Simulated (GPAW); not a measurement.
# N K-edge XANES of wurtzite (AlN)₁₋ₓ(InN)ₓ at x = 0.125

Aim: the N K edge in wurtzite (AlN)₁₋ₓ(InN)ₓ at x = 0.125, one member of a composition series.

Calculated with GPAW 26.7.0; X-ray absorption from dipole matrix elements to empty bands, plane-wave PAW LDA.

## (1) The structure

The cell holds 16 atoms: 7 Al, 8 N and 1 In. Its edges and angles: a = 6.332 Å, b = 5.484 Å, c = 5.072 Å, α = 90.0°, β = 90.0°, γ = 90.0°. 16-atom wurtzite cell, 1 of 8 Al sites taken by In at random, lattice constants typed for the ends and interpolated (Vegard).

Coordinates:

```xyz
16
Lattice="6.3323 0.0000 0.0000 0.0000 5.4839 0.0000 0.0000 0.0000 5.0721" Properties=species:S:1:pos:R:3 pbc="T T T"
Al    6.2930    5.4801    5.0646
N     6.3314    1.8351    0.6200
Al    6.3321    1.8210    2.5377
N     0.0170    0.0213    3.1411
In    1.5865    2.7384    5.0653
N     1.5941    4.5811    0.6182
Al    1.5850    4.5643    2.5351
N     1.5722    2.7342    3.1394
Al    3.1665    5.4800    0.0145
N     3.1623    1.8194    0.6159
Al    3.1537    1.8329    2.5451
N     3.1741    5.4663    3.1719
Al    4.7374    2.7283    5.0698
N     4.7782    4.5650    0.6109
Al    4.7336    4.5649    2.5241
N     4.7451    2.7420    3.1422
```

## (2) Relaxation

Bond lengths around the absorber set the edge shape, so the atoms are relaxed before any spectrum.

Input file relax.py:

```python
import numpy as np
from ase import Atoms
from ase.parallel import parprint, paropen
from gpaw import GPAW, PW, FermiDirac, Mixer, MixerDif, setup_paths
from ase.optimize import BFGS

atoms = Atoms('AlNAlNInNAlNAlNAlNAlNAlN',
    cell=[[6.33225, 0, 0],
     [0, 5.483889, 0],
     [0, 0, 5.072125]],
    scaled_positions=[[0.993805, 0.999305, 0.998521],
     [0.99987, 0.334643, 0.122243],
     [0.999976, 0.332063, 0.500314],
     [0.002691, 0.003879, 0.619288],
     [0.250541, 0.49935, 0.998658],
     [0.251748, 0.835374, 0.121891],
     [0.250301, 0.832302, 0.499814],
     [0.248287, 0.498595, 0.618957],
     [0.500055, 0.999283, 0.002853],
     [0.499403, 0.33178, 0.121434],
     [0.498033, 0.33424, 0.501772],
     [0.501252, 0.996784, 0.62535],
     [0.748136, 0.497511, 0.999539],
     [0.754581, 0.832432, 0.120451],
     [0.747543, 0.832425, 0.497638],
     [0.749348, 0.500006, 0.619499]],
    pbc=True)
atoms.calc = GPAW(legacy_gpaw=True, mode=PW(500, force_complex_dtype=True), xc='LDA', setups={},
    kpts={'size': (3, 3, 3), 'gamma': True}, occupations=FermiDirac(0.08),
    charge=0, mixer=Mixer(0.1, 5, 50), maxiter=150,
    convergence={'density': 0.0001, 'eigenstates': 1e-6}, txt='relax.txt')
steps = []
opt = BFGS(atoms, logfile='-')
opt.attach(lambda: steps.append([atoms.get_potential_energy(), float(np.linalg.norm(atoms.get_forces(), axis=1).max())]))
done = opt.run(fmax=0.05, steps=30)
out = dict(done=bool(done), steps=steps, frac=atoms.get_scaled_positions().tolist())
import json
with paropen('out.json', 'w') as f:
    json.dump(out, f)
```

Started as:

```console
OMP_NUM_THREADS=1 mpirun -n 4 gpaw python relax.py
```

Numbers of over 12 decimals in the logs are rounded to 6 here.

Log:

```text
Input parameters:
  convergence: {density: 0.0001,
                eigenstates: 1e-06}
  kpts: {gamma: True,
         size: (3, 3, 3)}
  maxiter: 150
  mixer: {backend: pulay,
          beta: 0.1,
          method: separate,
          nmaxold: 5,
          weight: 50}
  mode: {ecut: 500.0,
         force_complex_dtype: True,
         name: pw}
  occupations: {fixmagmom: False,
                name: fermi-dirac,
[...]
Forces in eV/Ang:
[...]
14 Al    0.00169   -0.01659    0.02899
 15 N     0.00801   -0.03606   -0.00475
Step     Time          Energy          fmax
BFGS:    0 01:56:28     -120.683469        4.745643
BFGS:    1 01:56:45     -121.627451        2.562963
BFGS:    2 01:57:00     -122.140349        0.750268
BFGS:    3 01:57:15     -122.207481        0.368388
[...]
BFGS:    7 01:58:01     -122.238305        0.062588
BFGS:    8 01:58:10     -122.238924        0.044283
[key lines of the parts left out:]
Converged after 6 iterations.
Dipole moment: (10.335131, 6.327632, -6.265227) |e|*Ang
Free energy:   -122.238924
Fermi level: 7.62057
```

Elapsed: 2.2 min, on 4 MPI ranks of Intel Xeon Platinum 8259CL at 2.50GHz (Skylake/Cascade Lake), shared host; peak memory 0.3 GiB; 8.9 min of CPU time.

In 8 steps the energy fell by 1555 meV (energies extrapolated to zero smearing) and the largest force to 0.044 eV/Å. Atom 8 (N; the text counts from 1, the script from 0) is among those that moved most, by 0.20 Å.

## (3) Ground state of the crystal

A plain self-consistent run shows whether there is a gap, which decides the set-up of the core-hole run.

Input file scf.py:

```python
import numpy as np
from ase import Atoms
from ase.parallel import parprint, paropen
from gpaw import GPAW, PW, FermiDirac, Mixer, MixerDif, setup_paths
from gpaw.test import gen
setup_paths.insert(0, '.')
gen('N', name='nch1s', xcname='LDA', corehole=(1, 0, 0), write_xml=True)
from gpaw.mpi import world
world.barrier()

atoms = Atoms('AlNAlNInNAlNAlNAlNAlNAlN',
    cell=[[6.33225, 0, 0],
     [0, 5.483889, 0],
     [0, 0, 5.072125]],
    scaled_positions=[[0.9929815, 0.9995781, 0.0016424],
     [0.976357, 0.3190144, 0.1282318],
     [0.9931636, 0.3293339, 0.4994505],
     [0.9977376, 0.998799, 0.62435],
     [0.2496828, 0.5000644, 0.0036261],
     [0.2499778, 0.8689883, 0.1271361],
     [0.249886, 0.8423019, 0.5000439],
     [0.2495143, 0.4999332, 0.57862],
     [0.5068164, 0.999499, 0.0020397],
     [0.5228168, 0.3188432, 0.128738],
     [0.5057445, 0.329133, 0.4999143],
     [0.502138, 0.9984605, 0.6247632],
     [0.7494836, 0.4988069, 0.0008483],
     [0.7500541, 0.8257383, 0.1228532],
     [0.749877, 0.8308698, 0.5021817],
     [0.7494075, 0.5010186, 0.6249145]],
    pbc=True)
atoms.calc = calc = GPAW(legacy_gpaw=True, mode=PW(500, force_complex_dtype=True), xc='LDA', setups={1: 'nch1s'},
    kpts={'size': (4, 5, 5), 'gamma': True}, occupations=FermiDirac(0.05),
    charge=0, mixer=Mixer(0.1, 5, 50), maxiter=150,
    convergence={'density': 0.0001, 'eigenstates': 1e-6}, txt='scf.txt')
energy = atoms.get_potential_energy() + calc.get_reference_energy()
ef = calc.get_fermi_level()
out = dict(energy=energy, fermi=ef, forces=atoms.get_forces().tolist())
parprint(f'all-electron energy {energy:.4f} eV, Fermi level {ef:.4f} eV')
ev = np.array([[calc.get_eigenvalues(k, s) for k in range(len(calc.get_ibz_k_points()))] for s in range(calc.get_number_of_spins())])
out['homo'], out['lumo'], out['counts'] = ev[ev < ef].max(), ev[ev > ef].min(), sorted(set((ev < ef).sum((0, 2)).tolist()))
out['filled'] = (ev[:, 0] < ef).sum(1).tolist()
import json
with paropen('out.json', 'w') as f:
    json.dump(out, f)
```

Started as:

```console
OMP_NUM_THREADS=1 mpirun -n 4 gpaw python scf.py
```

Log:

```text
Input parameters:
  convergence: {density: 0.0001,
                eigenstates: 1e-06}
  kpts: {gamma: True,
         size: (4, 5, 5)}
  maxiter: 150
  mixer: {backend: pulay,
          beta: 0.1,
          method: separate,
          nmaxold: 5,
          weight: 50}
  mode: {ecut: 500.0,
         force_complex_dtype: True,
         name: pw}
  occupations: {fixmagmom: False,
                name: fermi-dirac,
                width: 0.05}
  setups: {1: nch1s}

Initialize ...

[... PAW data sets ...]

Reference energy: -217650.235122  # eV

Spin-paired calculation

[... convergence settings ...]
Symmetries present (total): 1
  [... symmetry matrices ...]

100 k-points: 4 x 5 x 5 Monkhorst-Pack grid + [1/8,0.000000,0.000000]
51 k-points in the irreducible part of the Brillouin zone
       k-points in crystal coordinates                weights
   0:     0.00000000    0.00000000    0.00000000          1/100
   1:     0.00000000    0.00000000    0.20000000          2/100
   2:     0.00000000    0.00000000    0.40000000          2/100
   3:     0.00000000    0.20000000   -0.40000000          2/100
   4:     0.00000000    0.20000000   -0.20000000          2/100
   5:     0.00000000    0.20000000    0.00000000          2/100
   6:     0.00000000    0.20000000    0.20000000          2/100
   7:     0.00000000    0.20000000    0.40000000          2/100
   8:     0.00000000    0.40000000   -0.40000000          2/100
   9:     0.00000000    0.40000000   -0.20000000          2/100
          ...
  50:     0.50000000    0.40000000    0.40000000          2/100

Wave functions: Plane wave expansion
  Cutoff energy: 500.000 eV
  Number of coefficients (min, max): 4439, 4489
  Pulay-stress correction: 0.000000 eV/Ang^3 (de/decut=0.000000)
  Using FFTW library
  Wavefunction extrapolation:
    Improved wavefunction reuse through dual PAW basis

Occupation numbers: Fermi-Dirac:
  width: 0.0500  # eV

Eigensolver
   Davidson(niter=2)

Densities:
  Coarse grid: 35*30*27 grid
  Fine grid: 70*60*54 grid
  Total Charge: 0.000000

Density mixing:
  Method: separate
  Backend: pulay
  Linear mixing parameter: 0.1
  old densities: 5
  Width of damping distribution: 1.1
  Damping of long wavelength oscillations: 50

[... Hamiltonian set-up ...]
Number of atoms: 16
Number of atomic orbitals: 69
Number of bands in calculation: 49
Number of valence electrons: 74
Bands to converge: occupied

... initialized

Initializing position-dependent things.

Density initialized from atomic densities
Creating initial wave functions:
  49 bands from LCAO basis set

Positions:
   0 Al     6.287807    5.481575    0.008330    ( 0.0000,  0.0000,  0.0000)
   1 N      6.182537    1.749440    0.650408    ( 0.0000,  0.0000,  0.0000)
   2 Al     6.288960    1.806031    2.533275    ( 0.0000,  0.0000,  0.0000)
   3 N      6.317924    5.477303    3.166781    ( 0.0000,  0.0000,  0.0000)
   4 In     1.581054    2.742298    0.018392    ( 0.0000,  0.0000,  0.0000)
   5 N      1.582922    4.765435    0.644850    ( 0.0000,  0.0000,  0.0000)
   6 Al     1.582341    4.619090    2.536285    ( 0.0000,  0.0000,  0.0000)
[...]
13 N      4.749530    4.528257    0.623127    ( 0.0000,  0.0000,  0.0000)
  14 Al     4.748409    4.556398    2.547128    ( 0.0000,  0.0000,  0.0000)
  15 N      4.745436    2.747530    3.169644    ( 0.0000,  0.0000,  0.0000)

Unit cell:
           periodic     x           y           z      points  spacing
  1. axis:    yes    6.332250    0.000000    0.000000    35     0.1809
  2. axis:    yes    0.000000    5.483889    0.000000    30     0.1828
  3. axis:    yes    0.000000    0.000000    5.072125    27     0.1879

  Lengths:   6.332250   5.483889   5.072125
  Angles:   90.000000  90.000000  90.000000

Effective grid spacing dv^(1/3) = 0.1838

iter:   1  -138.054185
iter:   2  -130.566321   -1.08  -0.62
iter:   3  -122.580519   -0.46  -0.73
iter:   4  -122.473740   -1.27  -1.13
iter:   5  -122.262041   -2.31  -1.46
iter:   6  -122.255369   -3.28  -2.26
iter:   7  -122.254841c  -4.06  -2.45
iter:   8  -122.255408c  -3.76  -2.61
iter:   9  -122.253795c  -4.21  -2.78
iter:  10  -122.253656c  -4.95  -3.11
iter:  11  -122.253608c  -6.22c -3.33
iter:  12  -122.253566c  -6.03c -3.43
iter:  13  -122.253567c  -6.18c -3.49
iter:  14  -122.253568c  -6.48c -3.59
iter:  15  -122.253570c  -7.31c -3.64
iter:  16  -122.253570c  -6.68c -3.75
iter:  17  -122.253569c  -7.83c -4.29c

Converged after 17 iterations.

Dipole moment: (10.334770, 6.328589, -6.267223) |e|*Ang

Energy contributions relative to reference atoms: (reference = -217650.235122)

Kinetic:       +115.130039
Potential:      -93.688755
External:        +0.000000
XC:            -143.130355
Entropy (-ST):   -0.000000
Local:           -0.564499
SIC:             +0.000000
--------------------------
Free energy:   -122.253569
Extrapolated:  -122.253569

Showing only first 2 kpts
 Kpt  Band  Eigenvalues  Occupancy
  0    35      5.92670    2.00000
  0    36      6.01228    2.00000
  0    37      9.16589    0.00000
  0    38     11.33324    0.00000

  1    35      5.77921    2.00000
  1    36      5.95376    2.00000
  1    37      9.75493    0.00000
  1    38     10.92621    0.00000

Fermi level: 7.20335

Gap: 3.154 eV
Transition (v -> c):
  (s=0, k=0, n=36, [0.00, 0.00, 0.00]) -> (s=0, k=0, n=37, [0.00, 0.00, 0.00])
No difference between direct/indirect transitions

Forces in eV/Ang:
  0 Al    0.01767    0.00844    0.02017
  1 N    -0.00175   -0.01529    0.02476
  2 Al    0.02554    0.00630   -0.00041
  3 N    -0.00325   -0.00848   -0.00723
  4 In   -0.00441    0.02778   -0.04057
  5 N    -0.01143    0.02046    0.00891
  6 Al   -0.00205   -0.00029   -0.00696
[...]
13 N    -0.02020   -0.00827    0.01884
 14 Al    0.00132   -0.01572    0.02923
 15 N     0.00786   -0.03789   -0.00833
Scalar-relativistic atomic LDA calculation for N (Nitrogen, Z=7)
Core hole in 1s state (1s occupation: 2.0)
300 radial gridpoints.
|------------------------------------------------|
|------------------------------------------------|
[... the atom generator's iteration count ...]

Energy contributions:
-------------------------
Kinetic:      +53.816217
XC:            -6.142385
Potential:   -101.727472
-------------------------
Total:        -54.053639

state      eigenvalue         ekin         rmax
-----------------------------------------------
1s^2.0 :   -14.019608    21.782698        0.149
2s^2.0 :    -0.676924     2.368146        1.016
2p^3.0 :    -0.265967     1.838177        0.965
-----------------------------------------------
(units: Bohr and Hartree)

Generating PAW setup
Kinetic energy of the core from tauc = 43.592016
Cutoffs:
rc(s)=1.140
rc(p)=1.000
rc(d)=1.090
rc(vbar)=1.120
rc(comp)=1.090
rc(nct)=1.140

Kinetic energy of the core states: 43.565395
Charge: 0.0
Core electrons: 2.0
Valence electrons: 5.0
Pseudo-core charge: 0.013034
Shape function alpha=8.417
Pseudo-electron charge 5.012684
state    eigenvalue         norm
--------------------------------
2s(2) :    -0.676924     1.071713
*s    :     0.323076
2p(3) :    -0.265967     0.952074
*p    :     0.734033
*d    :     0.000000
--------------------------------

Diagonalizing with gridspacing h=0.050

state   all-electron     PAW
-------------------------------
2s:      -0.676924    -0.677975
2p:      -0.265967    -0.268121
*d:                    0.048644
*f:                    0.076426
-------------------------------
all-electron energy -217772.4887 eV, Fermi level 7.2033 eV
```

Wall time 91 s (4 MPI ranks); peak memory 0.35 GiB.

The mesh shows a gap of 3.15 eV. The excited electron is kept all the same, so that all members of the series, with or without a gap, are treated alike.

## (4) Reference energy of the cell

The photon energy needs a difference of total energies, so the cell and mesh of the coming hole run are first run without a hole.

Changes to scf.py since step 3:

```diff
@@ -32,3 +32,3 @@
 atoms.calc = calc = GPAW(legacy_gpaw=True, mode=PW(500, force_complex_dtype=True), xc='LDA', setups={1: 'nch1s'},
-    kpts={'size': (4, 5, 5), 'gamma': True}, occupations=FermiDirac(0.05),
+    kpts={'size': (3, 3, 3), 'gamma': True}, occupations=FermiDirac(0.02),
     charge=0, mixer=Mixer(0.1, 5, 50), maxiter=150,
```

Log:

```text
Input parameters:
  convergence: {density: 0.0001,
                eigenstates: 1e-06}
  kpts: {gamma: True,
         size: (3, 3, 3)}
  maxiter: 150
  mixer: {backend: pulay,
          beta: 0.1,
          method: separate,
          nmaxold: 5,
          weight: 50}
  mode: {ecut: 500.0,
         force_complex_dtype: True,
         name: pw}
  occupations: {fixmagmom: False,
                name: fermi-dirac,
[...]
2s(2) :    -0.676924     1.071713
*s    :     0.323076
2p(3) :    -0.265967     0.952074
*p    :     0.734033
*d    :     0.000000
--------------------------------

Diagonalizing with gridspacing h=0.050

state   all-electron     PAW
-------------------------------
2s:      -0.676924    -0.677975
2p:      -0.265967    -0.268121
*d:                    0.048644
*f:                    0.076426
-------------------------------
all-electron energy -217772.4740 eV, Fermi level 6.6568 eV
[key lines of the parts left out:]
Converged after 17 iterations.
Dipole moment: (10.334302, 6.327850, -6.265501) |e|*Ang
Free energy:   -122.238924
Fermi level: 6.65684
```

Run time: 37 s. Hardware: 4 MPI ranks; peak memory 0.28 GiB.

Reference energy: -217772.474 eV with the cores included.

(Part 1 of 3 ends here.)

[Banner, clock and machine lines of the logs are left out without a mark of their own.]

[Logs are printed without paths, hosts, clocks, repeated set-up lines and the standing remarks that a program may print on its own settings, such as how far it seeks lower states.]

[Hosts, paths, dates, database ids (printed as entryN), source tags and the programs' standing remarks are cut or masked in the printed files.]

[Lists of maxima count a maximum above −3 eV only where it reaches 4 % of the highest in the window and stands out from its surroundings by 2 % of it (1.5 % where it reaches 55 %); shoulders and weaker maxima are passed over, and of the rest the first, up to two pre-edge ones and the few strongest are named.]
